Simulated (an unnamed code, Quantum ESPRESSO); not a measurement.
# Ballistic transmission: 1 layers of NaF(001) between Nb(100) leads, part 3 of 4

Aim: the zero-bias transmission with pwcond for this junction: 1 layers of NaF(001) between Nb(100) leads.

Quantum ESPRESSO 7.5; plane-wave DFT, PBE, GBRV ultrasoft pseudopotentials; cross-check by the unnamed code with PAW datasets.

So far. Step 2 (SCF with pw.x): The run needed 18 iterations to bring the estimated error under 1e-07 Ry; the largest force on any atom, held or free, is 1.43 eV/Å.

## Step 4: Transmission with pwcond.x, with ewind = 2.0 and epsproj = 0.001

Level of this step: transmission by pwcond, lead and junction from one cell; plane-wave DFT, PBE, GBRV ultrasoft pseudopotentials (Quantum ESPRESSO).

How much does a setting matter? One run is repeated with a change.

Input file cond.w.in:

```
&inputcond
  outdir = './out'
  prefixt = 'scf'
  tran_file = 'cond.w.dat'
  bdl = 2.0000000000
  bds = 11.4457831325
  ikind = 1
  ewind = 2.0
  epsproj = 0.001
  nz1 = 7
  energy0 = 0.4
  denergy = -0.4
/
15
  0.00000000 0.00000000 0.01562500
  0.00000000 0.12500000 0.06250000
  0.00000000 0.25000000 0.06250000
  0.00000000 0.37500000 0.06250000
  0.00000000 0.50000000 0.03125000
  0.12500000 0.12500000 0.06250000
  0.12500000 0.25000000 0.12500000
  0.12500000 0.37500000 0.12500000
  0.12500000 0.50000000 0.06250000
  0.25000000 0.25000000 0.06250000
  0.25000000 0.37500000 0.12500000
  0.25000000 0.50000000 0.06250000
  0.37500000 0.37500000 0.06250000
  0.37500000 0.50000000 0.06250000
  0.50000000 0.50000000 0.01562500
3
```

Run with:

```sh
$ OMP_NUM_THREADS=1 mpirun -n 4 pwcond.x -in cond.w.in > cond.w.out
```

The log of the run:

```text
[banner, memory and clock lines left out]
Program PWCOND v.7.5 starts

          URL

     ./out/scf.save/

     IMPORTANT: XC functional enforced from input :
     Exchange-correlation= PBE
                           (   1   4   3   4   0   0   0)
     Any further DFT definition will be discarded
     Please, verify this is what you really want

     Check: negative core charge=   -0.000002
     Reading collected, re-writing distributed wavefunctions

===== INPUT FILE containing all the regions =====

     GEOMETRY:

     lattice parameter (alat)  =       6.2739  a.u.
     the volume                =    2826.5480 (a.u.)^3
     the cross section         =      39.3617 (a.u.)^2
     l of the unit cell        =      11.4458 (alat)
     number of atoms/cell      =           23
     number of atomic types    =            3

     crystal axes: (cart. coord. in units of alat)
               a(1) = (  1.0000  0.0000  0.0000 )
               a(2) = (  0.0000  1.0000  0.0000 )
               a(3) = (  0.0000  0.0000 11.4458 )

   Cartesian axes

     site n.     atom                  positions (alat units)
          1        Nb     tau(  1)=(  0.0000  0.0000 11.4458  )
          2        Nb     tau(  2)=(  0.5000  0.5000  0.5000  )
          3        Nb     tau(  3)=(  0.0000  0.0000  1.0000  )
          4        Nb     tau(  4)=(  0.5000  0.5000  1.5000  )
          5        Nb     tau(  5)=(  0.0000  0.0000  2.0000  )
          6        Nb     tau(  6)=(  0.5000  0.5000  2.5000  )
          7        Nb     tau(  7)=(  0.0000  0.0000  3.0000  )
          8        Nb     tau(  8)=(  0.5000  0.5000  3.5000  )
          9        Nb     tau(  9)=(  0.0000  0.0000  4.0000  )
         10        Nb     tau( 10)=(  0.5000  0.5000  4.5000  )
         11        F      tau( 11)=(  0.5000  0.5000  5.2229  )
         12        Na     tau( 12)=(  0.0000  0.0000  5.2229  )
         13        Nb     tau( 13)=(  0.5000  0.5000  5.9458  )
         14        Nb     tau( 14)=(  0.0000  0.0000  6.4458  )
         15        Nb     tau( 15)=(  0.5000  0.5000  6.9458  )
         16        Nb     tau( 16)=(  0.0000  0.0000  7.4458  )
         17        Nb     tau( 17)=(  0.5000  0.5000  7.9458  )
         18        Nb     tau( 18)=(  0.0000  0.0000  8.4458  )
         19        Nb     tau( 19)=(  0.5000  0.5000  8.9458  )
         20        Nb     tau( 20)=(  0.0000  0.0000  9.4458  )
         21        Nb     tau( 21)=(  0.5000  0.5000  9.9458  )
         22        Nb     tau( 22)=(  0.0000  0.0000 10.4458  )
         23        Nb     tau( 23)=(  0.5000  0.5000 10.9458  )

     nr1s                      =           25
     nr2s                      =           25
     nr3s                      =          300
     nr1sx                     =           25
     nr2sx                     =           25
     nr3sx                     =          300
     nr1                       =           30
[...]
-0.3649357  -0.0000732   0.4000000
  -0.3649357  -0.0000732   0.4000000
 Left moving states:
   k1(2pi/a)   k2(2pi/a)   E-Ef (eV)
  -0.2679458   0.0000021   0.4000000
   0.3649357  -0.0000732   0.4000000
   0.3649357  -0.0000732   0.4000000

 to transmit
 Band j to band i transmissions and reflections:
    j         i     |T_ij|^2    |R_ij|^2

    1 -->     1     0.00071     0.99929
    1 -->     2     0.00000     0.00000
    1 -->     3     0.00000     0.00000
   Total T_j, R_j =    0.00071  0.99929

    2 -->     1     0.00000     0.00000
    2 -->     2     0.05994     0.09643
    2 -->     3     0.00000     0.84362
   Total T_j, R_j =    0.05994  0.94006

    3 -->     1     0.00000     0.00000
    3 -->     2     0.00000     0.84362
    3 -->     3     0.05994     0.09643
   Total T_j, R_j =    0.05994  0.94006

E-Ef(ev), T(x2 spins) =    0.4000000   0.2411848
---  E-Ef =    0.0000000  k =    0.0000000   0.0000000
---  ie =          2  ik =          1
 Nchannels of the left tip =            1
 Right moving states:
   k1(2pi/a)   k2(2pi/a)   E-Ef (eV)
   0.1944703   0.0000021   0.0000000
 Left moving states:
   k1(2pi/a)   k2(2pi/a)   E-Ef (eV)
  -0.1944703   0.0000021   0.0000000

 to transmit
 Band j to band i transmissions and reflections:
    j         i     |T_ij|^2    |R_ij|^2

    1 -->     1     0.00065     0.99935
   Total T_j, R_j =    0.00065  0.99935

E-Ef(ev), T(x2 spins) =    0.0000000   0.0013017
---  E-Ef =   -0.4000000  k =    0.0000000   0.0000000
---  ie =          3  ik =          1
 Nchannels of the left tip =            1
 Right moving states:
   k1(2pi/a)   k2(2pi/a)   E-Ef (eV)
   0.1192202   0.0000020  -0.4000000
 Left moving states:
   k1(2pi/a)   k2(2pi/a)   E-Ef (eV)
  -0.1192202   0.0000020  -0.4000000

 to transmit
 Band j to band i transmissions and reflections:
    j         i     |T_ij|^2    |R_ij|^2

    1 -->     1     0.00058     0.99942
   Total T_j, R_j =    0.00058  0.99942

E-Ef(ev), T(x2 spins) =   -0.4000000   0.0011660
 ngper, shell number =          127          63
 ngper, n2d =          127          48
[... further energies and points left out ...]
---  E-Ef =   -0.4000000  k =    0.0000000   0.1250000
---  ie =          3  ik =          2
 Nchannels of the left tip =            1
 Right moving states:
   k1(2pi/a)   k2(2pi/a)   E-Ef (eV)
   0.1784227   0.0000133  -0.4000000
 Left moving states:
   k1(2pi/a)   k2(2pi/a)   E-Ef (eV)
  -0.1784227   0.0000133  -0.4000000

 to transmit
 Band j to band i transmissions and reflections:
    j         i     |T_ij|^2    |R_ij|^2

    1 -->     1     0.00887     0.99113
   Total T_j, R_j =    0.00887  0.99113

E-Ef(ev), T(x2 spins) =   -0.4000000   0.0177480
 ngper, shell number =          127          52
 ngper, n2d =          127          49
---  E-Ef =    0.4000000  k =    0.0000000   0.2500000
---  ie =          1  ik =          3
 Nchannels of the left tip =            1
 Right moving states:
   k1(2pi/a)   k2(2pi/a)   E-Ef (eV)
   0.3957329  -0.0000092   0.4000000
 Left moving states:
   k1(2pi/a)   k2(2pi/a)   E-Ef (eV)
  -0.3957329  -0.0000092   0.4000000

 to transmit
 Band j to band i transmissions and reflections:
    j         i     |T_ij|^2    |R_ij|^2

    1 -->     1     0.00000     1.00000
   Total T_j, R_j =    0.00000  1.00000

E-Ef(ev), T(x2 spins) =    0.4000000   0.0000098
---  E-Ef =    0.0000000  k =    0.0000000   0.2500000
---  ie =          2  ik =          3
free(): invalid next size (normal)
free(): invalid next size (normal)
[the program aborted with signal SIGABRT; backtrace left out]
```

The run ended with an error.

## Step 5: Transmission with pwcond.x, with nenergy = 0

Another try, with an input changed as a hurried user might.

Input file cond.bad.in:

```
&inputcond
  outdir = './out'
  prefixt = 'scf'
  tran_file = 'cond.bad.dat'
  bdl = 2.0000000000
  bds = 11.4457831325
  ikind = 1
  ewind = 4.0
  epsproj = 1e-05
  nz1 = 7
  energy0 = 0.4
  denergy = -0.4
/
15
  0.00000000 0.00000000 0.01562500
  0.00000000 0.12500000 0.06250000
  0.00000000 0.25000000 0.06250000
  0.00000000 0.37500000 0.06250000
  0.00000000 0.50000000 0.03125000
  0.12500000 0.12500000 0.06250000
  0.12500000 0.25000000 0.12500000
  0.12500000 0.37500000 0.12500000
  0.12500000 0.50000000 0.06250000
  0.25000000 0.25000000 0.06250000
  0.25000000 0.37500000 0.12500000
  0.25000000 0.50000000 0.06250000
  0.37500000 0.37500000 0.06250000
  0.37500000 0.50000000 0.06250000
  0.50000000 0.50000000 0.01562500
0
```

Run with:

```sh
$ OMP_NUM_THREADS=1 mpirun -n 4 pwcond.x -in cond.bad.in > cond.bad.out
```

The log of the run:

```text
[banner, memory and clock lines left out]
Program PWCOND v.7.5 starts
[citation notice left out]

[...]
./out/scf.save/

     IMPORTANT: XC functional enforced from input :
     Exchange-correlation= PBE
                           (   1   4   3   4   0   0   0)
     Any further DFT definition will be discarded
     Please, verify this is what you really want

     Check: negative core charge=   -0.000002
     Reading collected, re-writing distributed wavefunctions

===== INPUT FILE containing all the regions =====

     GEOMETRY:

     lattice parameter (alat)  =       6.2739  a.u.
     the volume                =    2826.5480 (a.u.)^3
     the cross section         =      39.3617 (a.u.)^2
     l of the unit cell        =      11.4458 (alat)
     number of atoms/cell      =           23
     number of atomic types    =            3

     crystal axes: (cart. coord. in units of alat)
               a(1) = (  1.0000  0.0000  0.0000 )
               a(2) = (  0.0000  1.0000  0.0000 )
               a(3) = (  0.0000  0.0000 11.4458 )

   Cartesian axes

     site n.     atom                  positions (alat units)
          1        Nb     tau(  1)=(  0.0000  0.0000 11.4458  )
          2        Nb     tau(  2)=(  0.5000  0.5000  0.5000  )
          3        Nb     tau(  3)=(  0.0000  0.0000  1.0000  )
          4        Nb     tau(  4)=(  0.5000  0.5000  1.5000  )
          5        Nb     tau(  5)=(  0.0000  0.0000  2.0000  )
          6        Nb     tau(  6)=(  0.5000  0.5000  2.5000  )
          7        Nb     tau(  7)=(  0.0000  0.0000  3.0000  )
          8        Nb     tau(  8)=(  0.5000  0.5000  3.5000  )
          9        Nb     tau(  9)=(  0.0000  0.0000  4.0000  )
         10        Nb     tau( 10)=(  0.5000  0.5000  4.5000  )
         11        F      tau( 11)=(  0.5000  0.5000  5.2229  )
         12        Na     tau( 12)=(  0.0000  0.0000  5.2229  )
         13        Nb     tau( 13)=(  0.5000  0.5000  5.9458  )
         14        Nb     tau( 14)=(  0.0000  0.0000  6.4458  )
         15        Nb     tau( 15)=(  0.5000  0.5000  6.9458  )
         16        Nb     tau( 16)=(  0.0000  0.0000  7.4458  )
         17        Nb     tau( 17)=(  0.5000  0.5000  7.9458  )
         18        Nb     tau( 18)=(  0.0000  0.0000  8.4458  )
         19        Nb     tau( 19)=(  0.5000  0.5000  8.9458  )
         20        Nb     tau( 20)=(  0.0000  0.0000  9.4458  )
         21        Nb     tau( 21)=(  0.5000  0.5000  9.9458  )
         22        Nb     tau( 22)=(  0.0000  0.0000 10.4458  )
         23        Nb     tau( 23)=(  0.5000  0.5000 10.9458  )

     nr1s                      =           25
     nr2s                      =           25
     nr3s                      =          300
     nr1sx                     =           25
     nr2sx                     =           25
     nr3sx                     =          300
     nr1                       =           30
     nr2                       =           30
     nr3                       =          324
     nr1x                      =           30
     nr2x                      =           30
     nr3x                      =          324

 _______________________________
  Radii of nonlocal spheres:

     type       ibeta     ang. mom.          radius (alat units)
       Nb         1         0                    0.3529
       Nb         2         0                    0.3529
       Nb         3         1                    0.3529
       Nb         4         1                    0.3529
       Nb         5         2                    0.3529
       Nb         6         2                    0.3529
       F          1         0                    0.2250
       F          2         0                    0.2250
       F          3         1                    0.2250
       F          4         1                    0.2250
       Na         1         0                    0.3216
       Na         2         0                    0.3216
       Na         3         1                    0.3216
       Na         4         1                    0.3216
       Na         5         2                    0.3216
----- General information -----

--- T calc. with identical leads (ikind=1) ---

     nrx                       =           25
     nry                       =           25
     nz1                       =            7

     energy0               =         4.0E-01
     denergy               =        -4.0E-01
     nenergy               =          0
     ecut2d                =         4.0E+01
     ewind                 =         4.0E+00
     epsproj               =         1.0E-05

     number of k_|| points=   15
                       cryst. coord.
        k(    1) = (   0.0000000   0.0000000), wk =   0.0156250
        k(    2) = (   0.0000000   0.1250000), wk =   0.0625000
[...]
k(   15) = (   0.5000000   0.5000000), wk =   0.0156250
----- Information about left/right lead -----

     nocros                   =           18
     noins                    =           54
     norb                     =           90
     norbf                    =          345
     nrz                      =           52

      iorb      type   ibeta   ang. mom.   m       position (alat)
        1        1       1        0        1   taunew(   1)=(  0.0000  0.0000  0.0000)
        2        1       2        0        1   taunew(   2)=(  0.0000  0.0000  0.0000)
[...]
90        1       6        2        5   taunew(  90)=(  0.0000  0.0000  2.0000)
----- Information about scattering region -----

     noins                    =          309
     norb                     =          345
     norbf                    =          345
     nrz                      =          248

      iorb      type   ibeta   ang. mom.   m       position (alat)
        1        1       1        0        1   taunew(   1)=(  0.0000  0.0000 -0.0000)
        2        1       2        0        1   taunew(   2)=(  0.0000  0.0000 -0.0000)
[...]
345        1       6        2        5   taunew( 345)=(  0.0000  0.0000  9.4458)
 ngper, shell number =          121          20
 ngper, n2d =          121          90
 ngper, shell number =          127          63
 ngper, n2d =          127          91
 ngper, shell number =          127          52
 ngper, n2d =          127          91
 ngper, shell number =          126          64
 ngper, n2d =          126          89
 ngper, shell number =          128          30
 ngper, n2d =          128          88
 ngper, shell number =          127          63
 ngper, n2d =          127          91
 ngper, shell number =          127          90
 ngper, n2d =          127          92
 ngper, shell number =          125          94
 ngper, n2d =          125          89
 ngper, shell number =          126          58
 ngper, n2d =          126          91
 ngper, shell number =          125          54
 ngper, n2d =          125          90
 ngper, shell number =          125          91
 ngper, n2d =          125          91
 ngper, shell number =          126          50
 ngper, n2d =          126          91
 ngper, shell number =          121          62
 ngper, n2d =          121          90
 ngper, shell number =          122          58
 ngper, n2d =          122          89
 ngper, shell number =          120          15
 ngper, n2d =          120          86

[...]
```

The run finished, but its numbers are not taken as the system's. The fault: no energies.

(Continued in part 4 of 4.)

[Logs are printed without paths, hosts, clocks, repeated set-up lines and the standing remarks that a program may print on its own settings, such as how far it seeks lower states.]

[Hosts, paths, dates, database ids (printed as entryN), source tags and the programs' standing remarks are cut or masked in the printed files.]

[Maps of the electrostatic potential energy from the unnamed code leave out the sawtooth potential of an applied field or a dipole correction, so their vacuum need not be flat; planar profiles and work functions include it.]
